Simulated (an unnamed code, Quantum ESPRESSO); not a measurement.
# KNaICl (P4/mmm): modes at Γ and the response to a field, part 3 of 4

Which modes does KNaICl (P4/mmm) have at the zone centre?

Quantum ESPRESSO 7.5; DFT PBEsol, scalar-relativistic, plane waves, PseudoDojo norm-conserving pseudopotentials.

So far. Step 5 (Zone-centre response): The acoustic modes at Γ come out as far as 26.0 cm⁻¹ from zero, where they should vanish, a sizeable error of basis and grid or of the response kernel of this functional; the Born charges miss their sum rule by 0.081 e, too much: mesh or cutoff is short for the field response. The lowest optical mode is imaginary, 79i cm⁻¹, an instability at this level and on this k mesh. The relaxed cell has a = 4.427, c = 6.671 Å (conventional setting).

## Step 7: Sum rules set otherwise: a sum rule for molecules or wires on a crystal

This rule also removes rotations, which suits wires and not a crystal; it is tried to see the harm.

Input file dynmat.in:

```
&INPUT
  fildyn = 'g.dyn'
  asr    = 'one-dim'
  lperm  = .true.
/
```

On the command line:

```sh
> dynmat.x -in dynmat.in > dynmat.out
```

Output:

```text
[banner, memory and clock lines left out]
Program DYNMAT v.7.5

     Reading Dynamical Matrix from file g.dyn
     ...Force constants read
     ...epsilon and Z* read
asr rotation axis in 1D system=    3
     Acoustic Sum Rule: || Z*(ASR) - Z*(orig)|| =    9.382369E-02
     Acoustic Sum Rule: ||dyn(ASR) - dyn(orig)||=    6.218523E-02
     A direction for q was not specified:TO-LO splitting will be absent

     Polarizability (A^3 units)
     multiply by 0.614443 for Clausius-Mossotti correction
        20.075500    0.000000    0.000000
         0.000000   20.075500    0.000000
         0.000000    0.000000   18.603724

     IR activities are in (D/A)^2/amu units

# mode   [cm-1]    [THz]      IR
    1    -80.75   -2.4209    2.1736
    2     -0.00   -0.0000    0.0000
    3     -0.00   -0.0000    0.0000
    4      0.00    0.0000    0.0000
    5      0.00    0.0000    0.0000
    6     42.05    1.2606    0.0567
    7     44.93    1.3471    0.0694
    8     83.72    2.5100    0.0024
    9    134.45    4.0308    1.3833
   10    149.87    4.4930    3.4602
   11    152.90    4.5838    0.8050
   12    159.63    4.7856    2.0899

Electronic dielectric permittivity tensor (relative, adimensional)
         2.929622    0.000000    0.000000
         0.000000    2.929622    0.000000
         0.000000    0.000000    2.788158

 ... with zone-center polar mode contributions
         6.021233    0.017555    0.000000
         0.017555    6.021233    0.000000
         0.000000    0.000000    3.355441

[end of the log left out, with the tail of the file of modes that dynmat.x writes under the same name]
```

The program raised no error, yet the settings are not those of a careful run.

The fault: a sum rule for molecules or wires on a crystal; 1 optical mode is projected out to zero frequency, as if it were a rotation.

For a crystal the rule has to be 'simple' or 'crystal'.

Zone-centre frequencies as printed; negative means imaginary. Modes:

| mode | frequency (cm⁻¹) |
| --- | --- |
| 1 | -80.75 |
| 2 | 0 |
| 3 | 0 |
| 4 | 0 |
| 5 | 0 |
| 6 | 42.05 |
| 7 | 44.93 |
| 8 | 83.72 |
| 9 | 134.4 |
| 10 | 149.9 |
| 11 | 152.9 |
| 12 | 159.6 |

## Step 8: The LO-TO splitting (1 0 0)

A longitudinal polar mode sets up a macroscopic field that stiffens it; the term hangs on the direction from which q goes to zero.

Input file dynmat.in:

```
&INPUT
  fildyn = 'g.dyn'
  asr    = 'simple'
  q(1)   = 1.0
  q(2)   = 0.0
  q(3)   = 0.0
/
```

On the command line:

```sh
> dynmat.x -in dynmat.in > dynmat.out
```

Output:

```text
[banner, memory and clock lines left out]
Program DYNMAT v.7.5

     Reading Dynamical Matrix from file g.dyn
     ...Force constants read
     ...epsilon and Z* read

     Polarizability (A^3 units)
     multiply by 0.614443 for Clausius-Mossotti correction
        20.075500    0.000000    0.000000
         0.000000   20.075500    0.000000
         0.000000    0.000000   18.603724

     IR activities are in (D/A)^2/amu units

# mode   [cm-1]    [THz]      IR
    1    -97.42   -2.9206    2.0667
    2     -0.00   -0.0000    0.0000
    3     -0.00   -0.0000    0.0000
    4      0.00    0.0000    0.0000
    5     37.87    1.1353    0.0262
    6     38.81    1.1634    0.0063
    7     80.65    2.4179    0.0417
    8    135.36    4.0579    1.2915
    9    139.74    4.1892    0.0258
   10    148.33    4.4469    2.2122
   11    152.78    4.5802    0.8725
   12    200.95    6.0244    3.4977

[end of the log left out, with the tail of the file of modes that dynmat.x writes under the same name]
```

Numbers from this step:

| Quantity | Value |
| --- | --- |
| highest mode moved by the LO-TO term | 200.9 cm⁻¹ |

Zone-centre frequencies as printed; negative means imaginary. Modes:

```csv
mode,frequency (cm⁻¹)
1,-97.42
2,0
3,0
4,0
5,37.87
6,38.81
7,80.65
8,135.4
9,139.7
10,148.3
11,152.8
12,200.9
```

The field moves 3 modes; the highest of them now lies at 201 cm⁻¹, where the highest that moved away lay at 148.

## Step 9: Modes along a direction of q (0 0 1)

Input file dynmat.in:

```
&INPUT
  fildyn = 'g.dyn'
  asr    = 'simple'
  q(1)   = 0.0
  q(2)   = 0.0
  q(3)   = 1.0
/
```

On the command line:

```sh
> dynmat.x -in dynmat.in > dynmat.out
```

Output:

```text
[banner, memory and clock lines left out]
Program DYNMAT v.7.5

     Reading Dynamical Matrix from file g.dyn
     ...Force constants read
     ...epsilon and Z* read

     Polarizability (A^3 units)
     multiply by 0.614443 for Clausius-Mossotti correction
        20.075500    0.000000    0.000000
         0.000000   20.075500    0.000000
         0.000000    0.000000   18.603724

     IR activities are in (D/A)^2/amu units

# mode   [cm-1]    [THz]      IR
    1     -0.00   -0.0000    0.0000
    2      0.00    0.0000    0.0000
    3      0.00    0.0000    0.0000
    4     11.00    0.3298    1.1678
    5     37.87    1.1353    0.0262
    6     37.87    1.1353    0.0262
    7     83.25    2.4957    0.1207
    8    135.36    4.0579    1.2915
    9    135.36    4.0579    1.2915
   10    148.33    4.4469    2.2122
   11    148.33    4.4469    2.2122
   12    175.35    5.2567    1.6924

[end of the log left out, with the tail of the file of modes that dynmat.x writes under the same name]
```

Numbers from this step:

- highest mode moved by the LO-TO term: 175.3 cm⁻¹

Zone-centre frequencies as printed; negative means imaginary. Modes:

```
mode  frequency (cm⁻¹)
   1                 0
   2                 0
   3                 0
   4                11
   5             37.87
   6             37.87
   7             83.25
   8             135.4
   9             135.4
  10             148.3
  11             148.3
  12             175.3
```

The field moves 3 modes; the highest of them now lies at 175 cm⁻¹, where the highest that moved away lay at 153.

## Step 10: Modes along a direction of q (1 1 1)

Input file dynmat.in:

```
&INPUT
  fildyn = 'g.dyn'
  asr    = 'simple'
  q(1)   = 1.0
  q(2)   = 1.0
  q(3)   = 1.0
/
```

On the command line:

```sh
> dynmat.x -in dynmat.in > dynmat.out
```

Output:

```text
[banners, grids, parts of the stress and lines that vanish by symmetry left out]
[banner, memory and clock lines left out]
Program DYNMAT v.7.5

     Reading Dynamical Matrix from file g.dyn
     ...Force constants read
     ...epsilon and Z* read

     Polarizability (A^3 units)
     multiply by 0.614443 for Clausius-Mossotti correction
        20.075500    0.000000    0.000000
         0.000000   20.075500    0.000000
         0.000000    0.000000   18.603724

     IR activities are in (D/A)^2/amu units

# mode   [cm-1]    [THz]      IR
    1    -83.54   -2.5045    1.9470
    2     -0.00   -0.0000    0.0000
[...]
11    152.07    4.5588    1.1597
   12    193.52    5.8017    3.2549

[end of the log left out, with the tail of the file of modes that dynmat.x writes under the same name]
```

Numbers from this step:

* highest mode moved by the LO-TO term: 193.5 cm⁻¹

Zone-centre frequencies as printed; negative means imaginary. Modes:

```
mode  frequency (cm⁻¹)
   1            -83.54
   2                 0
   3                 0
   4                 0
   5             37.87
   6             38.77
   7             80.93
   8             135.4
   9             139.3
  10             148.3
  11             152.1
  12             193.5
```

The field moves 6 modes; the highest of them now lies at 194 cm⁻¹, where the highest that moved away lay at 153.

(Part 3 of 4 ends here.)

[Host names and launcher messages were left out of these logs when they were recorded.]

[Logs are printed without paths, hosts, clocks, repeated set-up lines and the standing remarks that a program may print on its own settings, such as how far it seeks lower states.]

[Hosts, paths, dates, database ids (printed as entryN), source tags and the programs' standing remarks are cut or masked in the printed files.]
